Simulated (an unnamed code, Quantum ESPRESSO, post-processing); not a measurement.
# Thickness dependence of 1T-CdI2, part 3 of 7

Wanted: polarisability and band edges of 1T-CdI2, layer by layer.

Quantum ESPRESSO 7.5; plane-wave DFT, PBE, GBRV ultrasoft pseudopotentials; geometry by the unnamed code with PAW datasets.

So far. Step 3 (Ground state, 1 layer: no field): The run needed 10 iterations to bring the estimated error under 1e-09 Ry; the largest force on any atom, held or free, is 0.02 eV/Å. Step 6 (Potential by pp.x, 1 layer): The slope in the vacuum is 0.100 eV/Å for an applied 0.10 V/Å, as it should be.

**7. Band structure, 1 layer: no field**

A bands run reads the converged density and follows the path given under K_POINTS.

File n1.f0.bands.in:

```
&control
  prefix = 'n1.f0.bands'
  outdir = './out'
  pseudo_dir = './pseudo'
  calculation = 'bands'
  tefield = .true.
  dipfield = .true.
/
&system
  ibrav = 0
  nat = 3
  ntyp = 2
  ecutwfc = 40
  ecutrho = 200
  occupations = 'smearing'
  smearing = 'fd'
  degauss = 0.004
  edir = 3
  emaxpos = 0.97
  eopreg = 0.04
  eamp = 0.0
  nbnd = 17
/
&electrons
  conv_thr = 1e-07
  mixing_beta = 0.4
  electron_maxstep = 120
  mixing_mode = 'local-TF'
/
ATOMIC_SPECIES
  I   126.9045  i_pbe_v1.uspp.F.UPF
  Cd  112.4140  cd_pbe_v1.uspp.F.UPF
CELL_PARAMETERS angstrom
  4.33318545168958 0.00000000000000 -0.00000000000000
  -2.16659272584479 3.75264868047232 0.00000000000000
  -0.00000000000000 0.00000000000000 19.42293265830000
ATOMIC_POSITIONS crystal
  I   0.666666666667 0.333333333333 0.411595350187
  Cd  0.000000000000 -0.000000000000 0.500000198857
  I   0.333333333333 0.666666666667 0.588404450956
K_POINTS crystal_b
4
  0.0000000000 0.0000000000 0.0000000000 12
  0.5000000000 0.0000000000 0.0000000000 12
  0.3333333333 0.3333333333 0.0000000000 12
  0.0000000000 0.0000000000 0.0000000000 1
```

Launch:

```sh
> cp -r out/n1.f0.save out/n1.f0.bands.save
> cp out/n1.f0.xml out/n1.f0.bands.xml
> OMP_NUM_THREADS=1 mpirun -n 4 pw.x -nk 4 -in n1.f0.bands.in > n1.f0.bands.out
```

The log of the run:

```text
[banner, memory and clock lines left out]
Program PWSCF v.7.5 starts

          URL

     Presently no symmetry can be used with electric field

     Atomic positions and unit cell read from directory:
     ./out/n1.f0.bands.save/

     G-vector sticks info

     bravais-lattice index     =            0
     lattice parameter (alat)  =       8.1885  a.u.
     unit-cell volume          =    2131.3589 (a.u.)^3
     number of atoms/cell      =            3
     number of atomic types    =            2
     number of electrons       =        26.00
     number of Kohn-Sham states=           17
     kinetic-energy cutoff     =      40.0000  Ry
     charge density cutoff     =     200.0000  Ry
     Exchange-correlation= SLA  PW   PBE  PBE
                           (   1   4   3   4   0   0   0)

     celldm(1)=   8.188534  celldm(2)=   0.000000  celldm(3)=   0.000000
     celldm(4)=   0.000000  celldm(5)=   0.000000  celldm(6)=   0.000000

     crystal axes: (cart. coord. in units of alat)
               a(1) = (   1.000000   0.000000  -0.000000 )
               a(2) = (  -0.500000   0.866025   0.000000 )
               a(3) = (  -0.000000   0.000000   4.482368 )

     reciprocal axes: (cart. coord. in units 2 pi/alat)
               b(1) = (  1.000000  0.577350  0.000000 )
               b(2) = ( -0.000000  1.154701 -0.000000 )
               b(3) = (  0.000000  0.000000  0.223096 )

     PseudoPot. # 1 for I  read from file:
     ./pseudo/i_pbe_v1.uspp.F.UPF
     Pseudo is Ultrasoft + core correction, Zval =  7.0
     Generated by new atomic code, or converted to UPF format
     Using radial grid of  893 points,  6 beta functions with:
                l(1) =   0
                l(2) =   0
                l(3) =   1
                l(4) =   1
                l(5) =   2
                l(6) =   2
     Q(r) pseudized with  8 coefficients,  rinner =    1.500   1.500   1.500
                                                       1.500   1.500

     PseudoPot. # 2 for Cd read from file:
     ./pseudo/cd_pbe_v1.uspp.F.UPF
     Pseudo is Ultrasoft + core correction, Zval = 12.0
     Generated by new atomic code, or converted to UPF format
     Using radial grid of  889 points,  6 beta functions with:
                l(1) =   0
                l(2) =   0
                l(3) =   1
                l(4) =   1
                l(5) =   2
                l(6) =   2
     Q(r) pseudized with  6 coefficients,  rinner =    1.000   1.000   1.000
                                                       1.000   1.000

     atomic species   valence    mass     pseudopotential
     I                 7.00   126.90450     I ( 1.00)
     Cd               12.00   112.41400     Cd( 1.00)

     No symmetry found

   Cartesian axes

     site n.     atom                  positions (alat units)
         1        I      tau(   1) = (   0.5000000   0.2886751   1.8449219  )
         2        Cd     tau(   2) = (   0.0000000   0.0000000   2.2411850  )
         3        I      tau(   3) = (  -0.0000000   0.5773503   2.6374454  )

     number of k points=    37  Fermi-Dirac smearing, width (Ry)=  0.0040
                       cart. coord. in units 2pi/alat
        k(    1) = (   0.0000000   0.0000000   0.0000000), wk =   0.0540541
        k(    2) = (   0.0416667   0.0240563   0.0000000), wk =   0.0540541
        k(    3) = (   0.0833333   0.0481125   0.0000000), wk =   0.0540541
        k(    4) = (   0.1250000   0.0721688   0.0000000), wk =   0.0540541
        k(    5) = (   0.1666667   0.0962250   0.0000000), wk =   0.0540541
        k(    6) = (   0.2083333   0.1202813   0.0000000), wk =   0.0540541
        k(    7) = (   0.2500000   0.1443376   0.0000000), wk =   0.0540541
        k(    8) = (   0.2916667   0.1683938   0.0000000), wk =   0.0540541
        k(    9) = (   0.3333333   0.1924501   0.0000000), wk =   0.0540541
        k(   10) = (   0.3750000   0.2165064   0.0000000), wk =   0.0540541
        k(   11) = (   0.4166667   0.2405626   0.0000000), wk =   0.0540541
        k(   12) = (   0.4583333   0.2646189   0.0000000), wk =   0.0540541
        k(   13) = (   0.5000000   0.2886751   0.0000000), wk =   0.0540541
        k(   14) = (   0.4861111   0.3127314   0.0000000), wk =   0.0540541
        k(   15) = (   0.4722222   0.3367877   0.0000000), wk =   0.0540541
        k(   16) = (   0.4583333   0.3608439   0.0000000), wk =   0.0540541
        k(   17) = (   0.4444444   0.3849002   0.0000000), wk =   0.0540541
        k(   18) = (   0.4305556   0.4089564   0.0000000), wk =   0.0540541
        k(   19) = (   0.4166667   0.4330127   0.0000000), wk =   0.0540541
        k(   20) = (   0.4027778   0.4570690   0.0000000), wk =   0.0540541
        k(   21) = (   0.3888889   0.4811252   0.0000000), wk =   0.0540541
        k(   22) = (   0.3750000   0.5051815   0.0000000), wk =   0.0540541
        k(   23) = (   0.3611111   0.5292377   0.0000000), wk =   0.0540541
        k(   24) = (   0.3472222   0.5532940   0.0000000), wk =   0.0540541
        k(   25) = (   0.3333333   0.5773503   0.0000000), wk =   0.0540541
        k(   26) = (   0.3055556   0.5292377   0.0000000), wk =   0.0540541
        k(   27) = (   0.2777778   0.4811252   0.0000000), wk =   0.0540541
        k(   28) = (   0.2500000   0.4330127   0.0000000), wk =   0.0540541
        k(   29) = (   0.2222222   0.3849002   0.0000000), wk =   0.0540541
        k(   30) = (   0.1944444   0.3367877   0.0000000), wk =   0.0540541
        k(   31) = (   0.1666667   0.2886751   0.0000000), wk =   0.0540541
        k(   32) = (   0.1388889   0.2405626   0.0000000), wk =   0.0540541
        k(   33) = (   0.1111111   0.1924501   0.0000000), wk =   0.0540541
        k(   34) = (   0.0833333   0.1443376   0.0000000), wk =   0.0540541
        k(   35) = (   0.0555556   0.0962250   0.0000000), wk =   0.0540541
        k(   36) = (   0.0277778   0.0481125   0.0000000), wk =   0.0540541
        k(   37) = (   0.0000000   0.0000000   0.0000000), wk =   0.0540541

     Dense  grid:   101877 G-vectors     FFT dimensions: (  40,  40, 180)

     Smooth grid:    72951 G-vectors     FFT dimensions: (  36,  36, 150)

     Check: negative core charge=   -0.000002

     The potential is recalculated from file :
     ./out/n1.f0.bands.save/charge-density

     negative rho (up, down):  2.120E-02 0.000E+00

     Adding external electric field

     Computed dipole along edir(3) :
        Dipole                0.0000 Ry au,          0.0000 Debye
        Dipole field          0.0000 Ry au,

        Potential amp.       -0.0000 Ry
        Total length         35.2359 bohr

     Starting wfcs are   17 randomized atomic wfcs

     Band Structure Calculation
[...]
-3.5910  -3.2563  -3.2061  -2.9639  -2.9137  -0.0903   1.6784   2.8259
     3.0268

          k = 0.0833 0.0481 0.0000 (  9107 PWs)   bands (ev):

   -14.6091 -14.1668 -10.2993 -10.2899 -10.1867 -10.1312 -10.1289  -5.9718
    -3.5836  -3.4492  -3.2777  -3.0966  -2.9064   0.0465   1.8730   2.7825
     3.0620

          k = 0.1250 0.0722 0.0000 (  9105 PWs)   bands (ev):

   -14.5742 -14.1586 -10.2941 -10.2730 -10.1801 -10.1328 -10.1277  -5.9710
    -3.7568  -3.5229  -3.3776  -3.2950  -2.9065   0.2058   2.1051   2.7272
     3.1166

          k = 0.1667 0.0962 0.0000 (  9098 PWs)   bands (ev):

   -14.5278 -14.1482 -10.2881 -10.2513 -10.1710 -10.1342 -10.1252  -5.9781
    -4.0566  -3.5364  -3.4937  -3.4779  -2.9168   0.3184   2.2174   2.8455
     3.1917

          k = 0.2083 0.1203 0.0000 (  9088 PWs)   bands (ev):

   -14.4721 -14.1362 -10.2821 -10.2281 -10.1588 -10.1339 -10.1211  -6.0015
    -4.3590  -3.7589  -3.6168  -3.4404  -2.9359   0.3340   2.2346   3.1053
     3.2810

          k = 0.2500 0.1443 0.0000 (  9108 PWs)   bands (ev):

   -14.4103 -14.1238 -10.2771 -10.2096 -10.1434 -10.1280 -10.1152  -6.0492
    -4.6415  -3.9578  -3.7391  -3.3948  -2.9608   0.2503   2.2641   3.3065
     3.4115

          k = 0.2917 0.1684 0.0000 (  9102 PWs)   bands (ev):

   -14.3460 -14.1119 -10.2736 -10.2005 -10.1338 -10.1075 -10.1048  -6.1243
    -4.8935  -4.1069  -3.8539  -3.3524  -2.9883   0.1053   2.2979   3.3708
     3.6295

          k = 0.3333 0.1925 0.0000 (  9104 PWs)   bands (ev):

   -14.2832 -14.1017 -10.2716 -10.1988 -10.1278 -10.0989 -10.0716  -6.2198
    -5.1107  -4.1985  -3.9555  -3.3179  -3.0151  -0.0581   2.3115   3.3853
     3.8752

          k = 0.3750 0.2165 0.0000 (  9108 PWs)   bands (ev):

   -14.2261 -14.0947 -10.2707 -10.2005 -10.1226 -10.0905 -10.0384  -6.3197
    -5.2893  -4.2405  -4.0393  -3.2939  -3.0386  -0.2089   2.3024   3.3863
     3.9666

          k = 0.4167 0.2406 0.0000 (  9124 PWs)   bands (ev):

   -14.1784 -14.0920 -10.2705 -10.2033 -10.1187 -10.0835 -10.0105  -6.4056
    -5.4236  -4.2500  -4.1017  -3.2805  -3.0569  -0.3278   2.2826   3.4016
     3.8063

          k = 0.4583 0.2646 0.0000 (  9128 PWs)   bands (ev):

   -14.1435 -14.0948 -10.2706 -10.2054 -10.1163 -10.0788  -9.9919  -6.4630
    -5.5074  -4.2462  -4.1402  -3.2750  -3.0685  -0.4031   2.2649   3.4473
     3.6582

          k = 0.5000 0.2887 0.0000 (  9106 PWs)   bands (ev):

   -14.1281 -14.0992 -10.2706 -10.2062 -10.1155 -10.0771  -9.9854  -6.4831
    -5.5359  -4.2431  -4.1532  -3.2738  -3.0724  -0.4288   2.2581   3.5101
     3.5594

          k = 0.4861 0.3127 0.0000 (  9130 PWs)   bands (ev):

   -14.1272 -14.0989 -10.2693 -10.2055 -10.1154 -10.0776  -9.9864  -6.4811
    -5.5312  -4.2437  -4.1720  -3.2718  -3.0863  -0.4126   2.2839   3.5169
     3.5718

          k = 0.4722 0.3368 0.0000 (  9130 PWs)   bands (ev):

   -14.1247 -14.0980 -10.2655 -10.2033 -10.1153 -10.0789  -9.9892  -6.4754
    -5.5171  -4.2462  -4.2256  -3.2667  -3.1258  -0.3662   2.3591   3.5376
     3.6087

          k = 0.4583 0.3608 0.0000 (  9116 PWs)   bands (ev):

   -14.1207 -14.0966 -10.2592 -10.1997 -10.1149 -10.0810  -9.9940  -6.4663
    -5.4938  -4.3071  -4.2523  -3.2611  -3.1854  -0.2958   2.4770   3.5737
     3.6647

          k = 0.4444 0.3849 0.0000 (  9126 PWs)   bands (ev):

   -14.1153 -14.0947 -10.2505 -10.1949 -10.1145 -10.0837 -10.0005  -6.4541
    -5.4615  -4.4076  -4.2652  -3.2572  -3.2564  -0.2101   2.6267   3.6281
     3.6688

          k = 0.4306 0.4090 0.0000 (  9110 PWs)   bands (ev):

   -14.1090 -14.0924 -10.2398 -10.1891 -10.1140 -10.0870 -10.0089  -6.4396
    -5.4207  -4.5184  -4.2890  -3.3284  -3.2568  -0.1190   2.7933   3.5715
     3.7059

          k = 0.4167 0.4330 0.0000 (  9126 PWs)   bands (ev):

   -14.1020 -14.0899 -10.2273 -10.1826 -10.1133 -10.0907 -10.0188  -6.4237
    -5.3719  -4.6313  -4.3282  -3.3909  -3.2608  -0.0317   2.9578   3.4730
     3.8142

          k = 0.4028 0.4571 0.0000 (  9142 PWs)   bands (ev):

   -14.0948 -14.0871 -10.2135 -10.1757 -10.1125 -10.0945 -10.0302  -6.4078
    -5.3159  -4.7394  -4.3853  -3.4358  -3.2698   0.0444   3.1011   3.3920
     3.9588

          k = 0.3889 0.4811 0.0000 (  9124 PWs)   bands (ev):

   -14.0880 -14.0843 -10.1990 -10.1689 -10.1115 -10.0979 -10.0428  -6.3930
    -5.2538  -4.8366  -4.4587  -3.4594  -3.2841   0.1045   3.2106   3.3336
     4.1359

          k = 0.3750 0.5052 0.0000 (  9114 PWs)   bands (ev):

   -14.0820 -14.0815 -10.1848 -10.1629 -10.1103 -10.1004 -10.0562  -6.3807
    -5.1877  -4.9179  -4.5422  -3.4627  -3.3037   0.1470   3.2838   3.2990
     4.3271

          k = 0.3611 0.5292 0.0000 (  9114 PWs)   bands (ev):

   -14.0790 -14.0774 -10.1721 -10.1583 -10.1086 -10.1011 -10.0698  -6.3720
    -5.1217  -4.9796  -4.6258  -3.4495  -3.3285   0.1730   3.2868   3.3235
     4.5017

          k = 0.3472 0.5533 0.0000 (  9120 PWs)   bands (ev):

   -14.0767 -14.0749 -10.1626 -10.1562 -10.1065 -10.0988 -10.0827  -6.3674
    -5.0649  -5.0195  -4.6941  -3.4245  -3.3581   0.1856   3.2940   3.3330
     4.6213

          k = 0.3333 0.5774 0.0000 (  9150 PWs)   bands (ev):

   -14.0750 -14.0749 -10.1574 -10.1574 -10.1051 -10.0930 -10.0930  -6.3661
    -5.0369  -5.0369  -4.7226  -3.3918  -3.3917   0.1888   3.3163   3.3163
     4.6602

          k = 0.3056 0.5292 0.0000 (  9104 PWs)   bands (ev):

   -14.0847 -14.0732 -10.1716 -10.1566 -10.1136 -10.0935 -10.0758  -6.3670
    -5.0878  -5.0104  -4.6251  -3.4664  -3.3165   0.1836   3.2275   3.3854
     4.5614

          k = 0.2778 0.4811 0.0000 (  9096 PWs)   bands (ev):

   -14.1098 -14.0744 -10.1951 -10.1610 -10.1215 -10.0887 -10.0627  -6.3571
    -5.1489  -4.9234  -4.4400  -3.5374  -3.2454   0.1832   3.1130   3.4471
     4.3736

          k = 0.2500 0.4330 0.0000 (  9094 PWs)   bands (ev):

   -14.1511 -14.0790 -10.2187 -10.1658 -10.1277 -10.0874 -10.0613  -6.3223
    -5.1456  -4.8064  -4.2358  -3.5827  -3.1930   0.2010   3.0202   3.4454
     4.1742

          k = 0.2222 0.3849 0.0000 (  9086 PWs)   bands (ev):

   -14.2074 -14.0870 -10.2383 -10.1702 -10.1340 -10.0907 -10.0729  -6.2595
    -5.0617  -4.6862  -4.0326  -3.5782  -3.1673   0.2404   2.9704   3.3365
     3.9776

          k = 0.1944 0.3368 0.0000 (  9076 PWs)   bands (ev):

   -14.2752 -14.0981 -10.2534 -10.1755 -10.1407 -10.0979 -10.0940  -6.1773
    -4.8970  -4.5718  -3.8431  -3.5116  -3.1685   0.2976   2.9564   3.1370
     3.7623

          k = 0.1667 0.2887 0.0000 (  9094 PWs)   bands (ev):

   -14.3494 -14.1115 -10.2650 -10.1859 -10.1482 -10.1164 -10.1073  -6.0936
    -4.6598  -4.4455  -3.6804  -3.3949  -3.1879   0.3609   2.9095   2.9390
     3.5281

          k = 0.1389 0.2406 0.0000 (  9102 PWs)   bands (ev):

   -14.4243 -14.1262 -10.2746 -10.2070 -10.1568 -10.1300 -10.1163  -6.0273
    -4.3649  -4.2776  -3.5621  -3.2564  -3.2047   0.4048   2.7165   2.8385
     3.3362

          k = 0.1111 0.1925 0.0000 (  9099 PWs)   bands (ev):

   -14.4941 -14.1408 -10.2832 -10.2355 -10.1667 -10.1339 -10.1229  -5.9879
    -4.0531  -4.0350  -3.5091  -3.1891  -3.1237   0.3876   2.6019   2.6154
     3.2238

          k = 0.0833 0.1443 0.0000 (  9103 PWs)   bands (ev):

   -14.5539 -14.1540 -10.2911 -10.2632 -10.1766 -10.1334 -10.1268  -5.9725
    -3.7839  -3.7118  -3.5030  -3.1367  -3.0162   0.2776   2.2828   2.6411
     3.1444

          k = 0.0556 0.0962 0.0000 (  9115 PWs)   bands (ev):

   -14.5996 -14.1645 -10.2979 -10.2853 -10.1849 -10.1316 -10.1287  -5.9711
    -3.5775  -3.5060  -3.3764  -3.0646  -2.9455   0.0976   1.9550   2.7520
     3.0775

          k = 0.0278 0.0481 0.0000 (  9131 PWs)   bands (ev):

   -14.6282 -14.1713 -10.3024 -10.2993 -10.1904 -10.1302 -10.1294  -5.9742
    -3.5892  -3.2768  -3.2208  -2.9716  -2.9177  -0.0733   1.7019   2.8227
     3.0310

          k = 0.0000 0.0000 0.0000 (  9127 PWs)   bands (ev):

   -14.6380 -14.1736 -10.3041 -10.3041 -10.1923 -10.1296 -10.1296  -5.9759
    -3.5965  -3.1789  -3.1789  -2.9187  -2.9187  -0.1444   1.6055   2.8320
     3.0142

     XML data file, pseudopotentials, collected wavefunctions

```

Numbers from this step:

| Property | Result |
| --- | --- |
| dipole along the normal | 0 e·Å |
| valence top, on the run's zero | -2.906 eV |
| conduction bottom, on the run's zero | -0.4288 eV |
| gap by band count | 2.478 eV |

Band numbers count within the set of bands kept for display. The electronic bands at the labelled points (eV, zero at the highest filled level of the SCF mesh; v1 is the highest filled band, c1 the lowest empty one):

```tsv
point	v4	v3	v2	v1	c1	c2	c3	c4
Γ	-0.26	-0.26	0.00	0.00	2.77	4.52	5.75	5.93
halfway	-1.04	-0.82	-0.48	-0.04	3.17	5.18	6.22	6.33
M	-1.33	-1.24	-0.36	-0.16	2.49	5.17	6.43	6.48
halfway	-1.71	-1.41	-0.47	-0.34	2.88	5.87	6.39	6.73
K	-2.12	-1.81	-0.48	-0.48	3.11	6.23	6.23	7.58
halfway	-1.53	-0.76	-0.48	-0.27	3.28	5.83	5.86	6.44
Γ	-0.26	-0.26	0.00	0.00	2.77	4.52	5.75	5.93
```

Along this path the valence top lies near Γ and the conduction bottom at M.

**8. Polarisability from the dipole between 0 and 0.1 V/A, 1 layer**

Read from the output:

- change of slope in the vacuum: 0.09999 eV/Å
- polarisability a cell: 6.980 Å³
- sheet polarisability 4πα/A: 5.394 Å

The change of the potential energy, second field less first by z:

```tsv
z (Å)	change of the potential energy, second field less first (eV)
0	-0.350
1	-0.601
2	-0.501
3	-0.401
4	-0.301
5	-0.202
6	-0.107
7	-0.0401
8	-0.0194
9	-0.0124
10	0.00593
11	0.0165
12	0.0276
13	0.0738
14	0.162
15	0.260
16	0.360
17	0.460
18	0.560
19	0.371
```

[end of part 3 of 7]

[Logs are printed without paths, hosts, clocks, repeated set-up lines and the standing remarks that a program may print on its own settings, such as how far it seeks lower states.]

[Hosts, paths, dates, database ids (printed as entryN), source tags and the programs' standing remarks are cut or masked in the printed files.]

[Maps of the electrostatic potential energy from the unnamed code leave out the sawtooth potential of an applied field or a dipole correction, so their vacuum need not be flat; planar profiles and work functions include it.]
